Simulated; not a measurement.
# Liquid (K,Li)2CO3 at 1100 K (180 atoms): cheaper and dearer calculations compared, part 2 of 2

One fixed geometry of liquid (K,Li)2CO3 at 1100 K (180 atoms) is solved on a ladder of settings. A setting counts as converged where the r.m.s. difference of forces stays under 1 % of the r.m.s. force.

Kohn-Sham DFT, PBE, PAW (set soft_2), plane waves.

The cell: 30 C, 90 O, 23 K and 37 Li. The network of bonds at the start is that of the classical potential that made the cell. The Brillouin zone is sampled at Γ only, in a cell whose shortest periodic width is 14 Å.

So far. Step 4 (Cutoff 250 eV): Forces differ from the reference by 291 meV/Å r.m.s., 12 % of their size, far over a tolerance of 1 %; the energy by +1073 meV/atom, the pressure by -0.036 GPa and the gap by -0.051 eV. The setting is coarser than the default on purpose. Step 5 (Accuracy high): Forces differ from the reference by 0.004 meV/Å r.m.s., 2.0e-4 % of their size, well within a tolerance of 1 %.

## Step 6: Support functions medium

With localised support functions most steps grow linearly with size, though the diagonalisation grows faster unless the density matrix is cut; this run measures error and cost at this size. Besides, the program derives a nominal cutoff of 464 eV for this run, against the reference's 420.

This step: Kohn-Sham DFT, PBE, PAW (set soft_2), localised support functions (medium).

input.yaml reads:

```yaml
crystal:
  lattice:
    - [13.84441, 0.0, 0.0]
    - [0.0, 13.84441, 0.0]
    - [0.0, 0.0, 13.84441]
  atoms:
    [... the 180 atom lines of step 2 ...]
kpoints:
  mp_grid: { grid: [1, 1, 1] }
hamiltonian:
  xc: pbe
scf:
  occupations: { method: gaussian, width: 0.05 }
  eigensolver: { kind: { support_functions: { accuracy: medium } } }
  max_iter: 150
output:
  forces: true
  stress: true
  populations: true
  dos:
    method: { smearing: { sigma: 0.15 } }
    de: 0.1
    projected: { site_lists: { C: [C], K: [K], Li: [Li], O: [O] } }
  eigenvalues: true
```

The run is started by

```sh
dft run input.yaml --threads 8 --pin off --max-ram 15872MiB --backend cpu --events-out ev --progress --plain --runs-dir out
```

Numbers of over 12 decimals in the logs are rounded to 6 here.

The log of the run:

```text
Warning: scf.eigensolver.kind.support_functions: disabling space-group detection — the functions' gradient is summed over unrotated k-points, so no spatial operation reduces the k-mesh or symmetrises the density; time reversal is kept, so that k and −k are solved as one point where they differ and the mesh holds both, and exact exchange and, on two spinor components, a DFT+U term hold to it where the run has them: [...]
Warning: basis.ecutwfc = 464 eV, auto-derived: no grid that the accuracy of the support functions lays serves the files at the lower one that their records recommend; a deck with other species or settings can derive another value
settings of this run that can trade accuracy for cost: scf.eigensolver.kind.support_functions [...]
[...]
Crystal: 180 atoms, lattice volume = 2653.526 Å³
Basis set: ecut = 464 eV, 60245 PW (Γ), exchange–correlation on 240×240×240 points (8 copies of the dense FFT grid, shifted against one another)
Bands: 587, of which v1, the nominal top of the filled ones, is band 489 counted from 1 (488 counted from 0)
Symmetry: 1 space group operations
k-points: 1
[...]
SCF iter   1: F=—  HF=-101596.694383 eV  |F-HF|=—  |Δ(HF+E_count)|=         —  Δρ=7.99e-2  dr2=1.76e2  ethr=1.00e-1
[...]
SCF iter  14: F=—  HF=-101602.454272 eV  |F-HF|=—  |Δ(HF+E_count)|=   2.16e-3  Δρ=1.47e-5  dr2=8.02e-6  ethr=2.67e-9  κ⁻¹=7.6e-5(r=7)
SCF iter  15: F=-101602.457796 eV  HF=-101602.457796 eV  |F-HF|=3.16e-8  |Δ(HF+E_count)|=   3.52e-3  Δρ=7.52e-6  dr2=2.38e-6  ethr=8.20e-10
SCF 1 converged in 15 iterations: F = -101602.490248 eV  dr2 = 2.38e-6
[...]
output.dos: on the support functions the solved levels are converged up to 4.289 eV from the Fermi level, so that the curves end at 3.429 eV, below the run's highest bands: a larger scf.n_extra_bands or scf.max_iter (beside forces or a stress its default or more) can extend them
SCF converged after 15 iterations
Stability not checked: this state was not tested for a lower state beside it, because the mixer in use, unlike msr1, does not test its closes by its own steps (another_mixer; see scf.mixing.algorithm and scf.lower_state_search)
Free energy (F): -101602.490248 eV
[...]
Internal energy: -101602.490248 eV  (E = F + TS)
E sigma→0 (E₀):  -101602.490248 eV
Fermi energy:    4.152096 eV
[...]
Σ components = -101602.490248   (vs F -101602.490248, Δ=0.00e0)
--- Forces (eV/Å), atoms counted from 1 ---
  atom   1  C      4.71006788     1.97723598     0.29731996
  atom   2  O      1.10549134    -1.06025686    -1.48992034
  atom   3  O     -5.22269969    -0.51623413    -1.87193483
  atom   4  O     -0.95827425     0.35597909     3.30765969
[...]
atom 180  Li    -0.19960421    -0.09277366    -0.07125387
  max |Σ_I F_I| component: 1.73e-3 eV/Å
--- Stress (GPa, compression-positive) ---
        6.284987       0.032376       1.092740
        0.032378       5.218579       1.163329
        1.092742       1.163327       4.595903
  P = ⅓ Tr σ = 5.3665 GPa (53.665 kbar)
--- Band table (eV) ---
[...]
--- Löwdin populations: 180 sites ---
  site symbol       q [e]
     0      C      3.3225
     1      O      6.7231
     2      O      6.6185
[...]
179     Li      2.2221
  spilling = 0.009431 (of n_electrons = 978.000000)
[...]
```

Wall time 3.7 min (8 threads of Intel Xeon Platinum 8259CL at 2.50GHz (Skylake/Cascade Lake), shared host); peak memory 8.1 GiB.

The program notes that the band table was not solved further than the SCF left it and it switched symmetry off.

Keys that differ from the reference: support_functions.accuracy = "medium" and scf.max_iter = 150.

Forces differ from the reference by 5.9 meV/Å r.m.s., 0.24 % of their size, well within a tolerance of 1 %; the energy by -4.9 meV/atom and the pressure by -0.024 GPa. It took 3.7 min and 15 cycles; the reference's time can't be set against it, since the two runs asked for unlike analyses.

## Step 7: Changed: scf.initial_density.chi_scale = 0.1 and total_charge = -1

Changed here: scf.initial_density.chi_scale = 0.1 and total_charge = -1.

This step: Kohn-Sham DFT, PBE, PAW (set soft_2), plane waves.

input.yaml, the sections that differ from step 6:

```yaml
scf:
  occupations: { method: gaussian, width: 0.05 }
  initial_density: { chi_scale: 0.1 }
output:
  forces: true
  stress: true
  populations: true
  dos:
    method: { smearing: { sigma: 0.1 } }
    de: 0.1
    projected: { site_lists: { C: [C], K: [K], Li: [Li], O: [O] } }
  eigenvalues: true
total_charge: -1
# crystal, kpoints, hamiltonian: as in step 6
```

The log of the run:

```text
[...]
Crystal: 180 atoms, lattice volume = 2653.526 Å³
Basis set: ecut = 420 eV, 51867 PW (Γ), exchange–correlation on 192×192×192 points (8 copies of the dense FFT grid, shifted against one another)
Bands: 670, of which v1, the nominal top of the filled ones, is band 490 counted from 1 (489 counted from 0)
Symmetry: 1 space group operations
[...]
k-points: 1
[...]
SCF iter   1: F=—  HF=-101666.387668 eV  |F-HF|=—  |Δ(HF+E_count)|=         —  Δρ=7.72e-2  dr2=3.31e2  ethr=3.10e-3  ⟨swp⟩=7.0  Hψ=3239  notcnv=0  defer=124
[...]
SCF iter  26: F=—  HF=-101596.449552 eV  |F-HF|=—  |Δ(HF+E_count)|=   2.08e-9  Δρ=1.45e-6  dr2=1.20e-7  ethr=2.79e-11  ⟨swp⟩=3.0  Hψ=904  notcnv=0  defer=176
SCF iter  27: F=-101596.449552 eV  HF=-101596.449552 eV  |F-HF|=1.64e-8  |Δ(HF+E_count)|=   1.56e-8  Δρ=9.31e-7  dr2=5.14e-8  ethr=1.02e-11  ⟨swp⟩=17.0  Hψ=4444  notcnv=0
SCF 1 converged in 27 iterations: F = -101596.449552 eV  dr2 = 5.14e-8
[...]
SCF converged after 27 iterations
Free energy (F): -101596.449552 eV
[...]
Internal energy: -101596.421343 eV  (E = F + TS)
E sigma→0 (E₀):  -101596.435447 eV
Entropy (-TS):   -0.028209 eV (-0.157 meV/atom)
Fermi energy:    5.208734 eV
[...]
Σ components = -101596.449552   (vs F -101596.449552, Δ=0.00e0)
--- Forces (eV/Å), atoms counted from 1 ---
  atom   1  C      4.71632993     1.88783239     0.17312094
  atom   2  O      1.08179445    -1.01262734    -1.44326415
  atom   3  O     -5.22651902    -0.46904819    -1.84551310
  atom   4  O     -0.95547679     0.39488347     3.42533255
[...]
atom 180  Li    -0.18824950    -0.07850454    -0.00711566
  max |Σ_I F_I| component: 2.56e-5 eV/Å
--- Stress (GPa, compression-positive) ---
        6.227730       0.030613       1.098956
        0.030615       5.159681       1.174087
        1.098958       1.174085       4.550358
  P = ⅓ Tr σ = 5.3126 GPa (53.126 kbar)
--- Band table (eV) ---
[...]
--- Löwdin populations: 180 sites ---
  site symbol       q [e]
     0      C      3.3216
     1      O      6.7243
     2      O      6.6199
[...]
179     Li      2.2262
  spilling = 0.009464 (of n_electrons = 979.000000)
```

Wall time 61 s (8 threads); peak memory 4.5 GiB.

Forces differ from the reference by 62 meV/Å r.m.s., 2.5 % of their size. It took 61 s and 27 cycles; the reference's time can't be set against it, since the two runs asked for unlike analyses.

## Step 8: Cost against change

Each row is set against the plane-wave reference (Kohn-Sham DFT, PBE, PAW (set soft_2), plane waves; r.m.s. force component 2.49 eV/Å). Energies are set beside the reference only for runs with its functional, potentials and electron count. The program adds a Pulay correction for the finite basis to its stress, so pressure follows the cutoff otherwise than in a code without one. Times are for 8 threads of Intel Xeon Platinum 8259CL at 2.50GHz (Skylake/Cascade Lake), shared host. The reference's time includes ELF and grids, which some other runs skip.

| run | Δ force, r.m.s. (meV/Å) | share of r.m.s. force (%) | Δ energy (meV/atom) | Δ pressure (GPa) | Δ gap (eV) | cycles | time | host memory (GiB) |
| --- | --- | --- | --- | --- | --- | --- | --- | --- |
| reference | - | - | - | - | - | 11 | 35 s | 4.5 |
| functional revPBE | 85.5 | 3.43 | - | 1.94 | 0.196 | 11 | 33 s | 4.5 |
| cutoff 250 eV | 291 | 11.7 | 1073 | -0.0361 | -0.0506 | 12 | 20 s | 2.4 |
| accuracy high | 0.004 | 2.0e-4 | 0 | 0 | 0 | 13 | 37 s | 4.8 |
| support functions medium | 5.95 | 0.238 | -4.92 | -0.0238 | 9.0e-4 | 15 | 3.7 min | 8.1 |
| scf.initial_density.chi_scale = 0.1 and total_charge = -1 | 61.7 | 2.47 | - | - | - | 27 | 61 s | 4.5 |

## Step 9: The reference in detail

The comparisons rest on this run, so its electronic structure is set out here.

Length of the force by element:

| element | coordination | atoms | mean length of the force (eV/Å) | spread | least | most |
| --- | --- | --- | --- | --- | --- | --- |
| C | all | 30 | 4.99 | 2.38 | 1.39 | 11.7 |
| K | all | 23 | 0.676 | 0.389 | 0.142 | 1.48 |
| Li | all | 37 | 0.683 | 0.301 | 0.206 | 1.36 |
| O | all | 90 | 4.25 | 2.95 | 0.774 | 14.2 |

Löwdin charges by element (they lack the spilled electrons, 0.051 e an atom on average):

| element | coordination | atoms | mean charge (e) | spread | least | most |
| --- | --- | --- | --- | --- | --- | --- |
| C | all | 30 | 0.646 | 0.0271 | 0.584 | 0.697 |
| K | all | 23 | 0.850 | 0.015 | 0.828 | 0.882 |
| Li | all | 37 | 0.775 | 0.0119 | 0.756 | 0.802 |
| O | all | 90 | -0.649 | 0.0484 | -0.754 | -0.538 |

Density of states as counts of states in windows of 1 eV (from the Fermi level), total and the larger projections:

| from (eV) | to (eV) | total | O p | C p | Li s | O s |
| --- | --- | --- | --- | --- | --- | --- |
| -14 | -13 | 25.3 | 0.4 | 0.1 | 0.1 | 0.0 |
| -13 | -12 | 0.6 | 0.0 | 0.0 | 0.0 | 0.0 |
| -12 | -11 | 0.0 | 0.0 | 0.0 | 0.0 | 0.0 |
| -11 | -10 | 6.1 | 3.4 | 0.1 | 0.2 | 1.6 |
| -10 | -9 | 43.7 | 24.7 | 1.4 | 1.3 | 11.4 |
| -9 | -8 | 84.3 | 52.3 | 16.7 | 1.2 | 11.0 |
| -8 | -7 | 97.4 | 62.0 | 20.8 | 0.7 | 11.5 |
| -7 | -6 | 8.5 | 5.5 | 1.6 | 0.0 | 1.1 |
| -6 | -5 | 3.7 | 3.5 | 0.0 | 0.1 | 0.0 |
| -5 | -4 | 82.7 | 78.5 | 0.2 | 1.6 | 0.3 |
| -4 | -3 | 122.1 | 117.4 | 0.4 | 1.1 | 0.3 |
| -3 | -2 | 55.5 | 53.9 | 0.1 | 0.2 | 0.1 |
| -2 | -1 | 33.8 | 33.0 | 0.0 | 0.1 | 0.1 |
| -1 | 0 | 2.1 | 2.0 | 0.0 | 0.0 | 0.0 |
| 0 | 1 | 0.9 | 0.1 | 0.0 | 0.2 | 0.1 |
| 1 | 2 | 11.6 | 1.9 | 1.8 | 1.8 | 0.7 |
| 2 | 3 | 28.4 | 5.3 | 5.2 | 4.6 | 1.3 |
| 3 | 4 | 55.3 | 10.5 | 11.2 | 7.6 | 1.5 |
| 4 | 5 | 68.2 | 7.2 | 7.7 | 9.7 | 1.5 |

Between -26 and -14 eV lie 292 more states.

The stored curve holds about 858 of the 978 electrons; the rest, give or take the few that broadening carries across the Fermi level, lie in deeper levels below its range.

The levels nearest the highest filled one (over half full), pooled over k-points and spins:

| level less the highest filled one (eV) | occupation |
| --- | --- |
| -0.472 | 2 |
| -0.461 | 2 |
| -0.451 | 2 |
| -0.121 | 2 |
| -0.0954 | 2 |
| 0 | 2 |
| 1.99 | 0 |
| 2.51 | 0 |
| 2.57 | 0 |
| 2.66 | 0 |
| 2.77 | 0 |
| 2.91 | 0 |

Electrostatic potential energy in the bc plane at fractional x = 0.050, with atoms of O and C and K and Li within 0.2 Å of it. With pseudopotentials it is smooth inside the atoms' cores, unlike the true potential.

Ten even steps from '0' (-34 eV) to '9' (8 eV), each cell a mean:
```
999999999999852368998411589999999999999
999999997314887789998877899999999999999
999999996001799999999999999999999999999
888889997302689999999999999999999999999
522378987100489999999999988888999999998
100048898744688889999999988778999999987
411268999998898888999999998889999999987
877889999999998889999999999999999999999
999999999999988889999999999999999999999
964589999999988899999999977899999999899
710069998899999999999999831499999975468
964589854589999999999999986899999862148
999998620279999878899999999988999987689
999998865789987201689999999988899866899
999998888999755000478999999998899733899
999887888999988766768999999999999988999
998632257899999999999888999999999999999
987400016889999999998645899999999999999
988621147889999999988645799999998888899
888877788899999999999888999999987522478
899998899999999999999999999999986100058
999999999999999999999999999999987411368
999999999999998899999888999999998877889
999999999999864578998533789999999999999
```
Columns run along b (13.8 Å; values clipped at the 3rd and 97th percentile), rows up along c (13.8 Å). Atoms in or near the plane, at fractional coordinates: O at (0.06, 0.56), C at (0.27, 0.81), O at (0.26, 0.90), C at (0.42, 0.40), K at (0.14, 0.26), K at (0.05, 0.76), Li at (0.92, 0.52), Li at (0.21, 0.48), Li at (0.58, 0.98).

Valence density in the bc plane at fractional x = 0.050, with atoms of O and C and K and Li within 0.2 Å of it. It is the smooth field of the valence electrons, not physical close to the nuclei.

Ten steps, logarithmic in the rise over the least value, from '0' (0.0 e/Å³) to '9' (5.8 e/Å³), each cell a mean:
```
100000012343258720111699400000000011222
100000136897522100111132000000111112333
100000136998531000010000000000111112222
223210125787531000000000000110011000111
577642124677642000000000012331000000012
799863113567642100000000123442100000014
688752001245532100000000012321000000013
234320000112211000000000000100000000001
123321000000000001111000122210000000001
467752100000000000111012456531000000012
689963110000000111100013588742111126743
467742146400011333210012456542111149972
122211289821123455421001122322111234421
000000134323455676532100001111113566421
000000000124676777665310000000024687531
000123221113454455665310000000012455321
002467753101121112333211000000000111111
113689974100000000011465111000000001111
002578863100000000000465111000000123211
000134321000000000001111111000013577641
000000000000001001233211222100025799852
000000000000122112354321222110014688741
000000000001122212344321111100001233310
000000000011136521122577200000000000100
```
Columns run along b (13.8 Å), rows up along c (13.8 Å). Atoms in or near the plane, at fractional coordinates: O at (0.06, 0.56), C at (0.27, 0.81), O at (0.26, 0.90), C at (0.42, 0.40), K at (0.14, 0.26), K at (0.05, 0.76), Li at (0.92, 0.52), Li at (0.21, 0.48), Li at (0.58, 0.98).

Mean Löwdin charges: C +0.65, K +0.85, Li +0.78, O -0.65 e (they miss 0.94 % of the electrons, so they add up to more than the cell's charge).

## Step 10: Local order

Bonds and neighbours are counted at the geometry of the runs.

Density 1.85 g/cm³, 14.74 Å³ an atom.

g(r), total and by pair (bins of 0.2 Å):

| r (Å) | total | O-O | O-Li | O-C | O-K | Li-Li | Li-C |
| --- | --- | --- | --- | --- | --- | --- | --- |
| 1.10 | 0.53 | 0.00 | 0.00 | 3.14 | 0.00 | 0.00 | 0.00 |
| 1.30 | 3.11 | 0.00 | 0.00 | 18.65 | 0.00 | 0.00 | 0.00 |
| 1.50 | 0.03 | 0.00 | 0.00 | 0.19 | 0.00 | 0.00 | 0.00 |
| 1.70 | 0.00 | 0.00 | 0.00 | 0.00 | 0.00 | 0.00 | 0.00 |
| 1.90 | 0.61 | 0.20 | 2.74 | 0.00 | 0.00 | 0.00 | 0.00 |
| 2.10 | 1.73 | 2.65 | 5.13 | 0.00 | 0.00 | 0.00 | 0.21 |
| 2.30 | 1.15 | 2.04 | 1.94 | 0.00 | 0.00 | 0.00 | 3.55 |
| 2.50 | 0.61 | 0.04 | 1.10 | 0.00 | 1.21 | 0.26 | 3.07 |
| 2.70 | 0.71 | 0.35 | 0.87 | 0.00 | 1.61 | 1.03 | 2.61 |
| 2.90 | 0.89 | 0.55 | 0.61 | 0.19 | 2.40 | 2.40 | 1.49 |
| 3.10 | 0.97 | 0.81 | 0.73 | 0.31 | 1.58 | 1.31 | 2.58 |
| 3.30 | 1.00 | 1.17 | 0.57 | 0.52 | 1.28 | 1.40 | 1.57 |
| 3.50 | 0.93 | 0.86 | 0.81 | 0.67 | 1.17 | 1.40 | 0.55 |
| 3.70 | 1.12 | 1.07 | 1.33 | 1.19 | 0.74 | 0.92 | 0.28 |
| 3.90 | 1.24 | 1.35 | 1.04 | 1.79 | 0.91 | 1.21 | 0.37 |
| 4.10 | 1.03 | 0.98 | 0.98 | 1.21 | 1.06 | 1.18 | 0.29 |
| 4.30 | 0.91 | 0.63 | 0.81 | 1.52 | 0.99 | 0.50 | 0.26 |
| 4.50 | 0.97 | 0.95 | 0.75 | 1.06 | 0.93 | 1.45 | 0.42 |
| 4.70 | 1.04 | 1.06 | 0.76 | 1.07 | 1.62 | 0.64 | 0.73 |
| 4.90 | 1.04 | 1.27 | 0.73 | 1.16 | 1.02 | 0.84 | 1.10 |
| 5.10 | 0.96 | 1.19 | 1.06 | 0.78 | 0.62 | 0.77 | 0.92 |
| 5.30 | 0.96 | 0.91 | 1.06 | 0.93 | 1.02 | 1.10 | 0.95 |
| 5.50 | 0.98 | 1.11 | 0.94 | 1.03 | 0.96 | 0.72 | 1.07 |
| 5.70 | 0.95 | 1.01 | 1.00 | 1.01 | 0.68 | 0.95 | 1.19 |
| 5.90 | 1.03 | 0.95 | 0.97 | 1.16 | 0.97 | 1.32 | 1.28 |
| 6.10 | 0.93 | 0.82 | 1.11 | 0.95 | 0.73 | 1.07 | 1.15 |
| 6.30 | 1.06 | 1.00 | 1.13 | 1.03 | 1.26 | 0.69 | 1.06 |
| 6.50 | 1.07 | 1.02 | 1.07 | 1.03 | 1.00 | 1.02 | 1.18 |

A closer look about O28, which bears the longest force: 9 atoms, nearest first, numbered in the order of the input, with positions taken from that point.

| atom | x | y | z | distance (Å) | Löwdin charge (e) | Fx | Fy | Fz (eV/Å) |
| --- | --- | --- | --- | --- | --- | --- | --- | --- |
| O28 | 0.00 | 0.00 | 0.00 | 0.00 | -0.57 | 10.09 | -4.14 | 9.02 |
| C25 | -0.74 | 0.51 | -0.70 | 1.14 | 0.67 | -4.93 | 2.20 | -10.44 |
| Li163 | 0.28 | -1.80 | -0.83 | 2.01 | 0.78 | 0.01 | -0.32 | -0.83 |
| O26 | -1.93 | 0.26 | -0.66 | 2.05 | -0.61 | -7.53 | -0.18 | 2.23 |
| O27 | -0.42 | 0.93 | -1.92 | 2.17 | -0.74 | 2.68 | 2.35 | -0.64 |
| Li180 | 1.66 | 0.76 | -1.24 | 2.21 | 0.78 | -0.20 | -0.09 | -0.07 |
| Li171 | -1.56 | -0.85 | 1.65 | 2.42 | 0.76 | 0.38 | 0.05 | -0.61 |
| K135 | 0.83 | 1.78 | 2.17 | 2.93 | 0.86 | -0.11 | 0.18 | -0.07 |
| O14 | 1.86 | -1.20 | -1.98 | 2.97 | -0.64 | -3.22 | -6.47 | 6.39 |

## Step 11: Summary of results

```
free energy per atom                             : -564.4534 eV/atom
pressure                                         : 5.39 GPa
r.m.s. force component                           : 2.494 eV/Å
gap (highest filled to lowest empty level) : 1.988 eV
wall time of the 6 DFT runs                      : 6.8 min
```

Tightening the reference moves its forces by 2.0e-4 % with the preset high at the same cutoff, within the tolerance. No finished run tests a higher cutoff or a denser k-mesh on its own, so convergence there is open. Of the other numerical variants, support functions medium (0.24 %) stays within 1 % of the reference; cutoff 250 eV (12 %) lies over 1 %. The change to functional revPBE moves the forces by 86 meV/Å r.m.s. (3.4 %). At 180 atoms the run with support functions medium takes roughly 6.3 times the time of plane waves (whose run also made extra analyses, so the like-for-like ratio is larger), in 15 SCF cycles against 11. In energy the support functions at preset levels lie below plane waves at 420 eV. Their grid holds more waves than that cutoff, so part of the difference is likely the reference's own basis error.

Between filled and empty levels lie 1.99 eV (at Γ alone); a semilocal functional tends to put such gaps too low. In a disordered cell it changes from sample to sample and from frame to frame.

Caveats: The force components of 2.5 eV/Å r.m.s. reflect the temperature of the frame as well as the gap between the generating potential and DFT. The pressure of 5.4 GPa is that of one thermal frame, in which the classical model's bond lengths enter as well as the volume, without the kinetic term. Charged cells carry a uniform neutralising background, with no correction for images.

[Logs are printed without paths, hosts, clocks, repeated set-up lines and the standing remarks that a program may print on its own settings, such as how far it seeks lower states.]

[Hosts, paths, dates, database ids (printed as entryN), source tags and the programs' standing remarks are cut or masked in the printed files.]
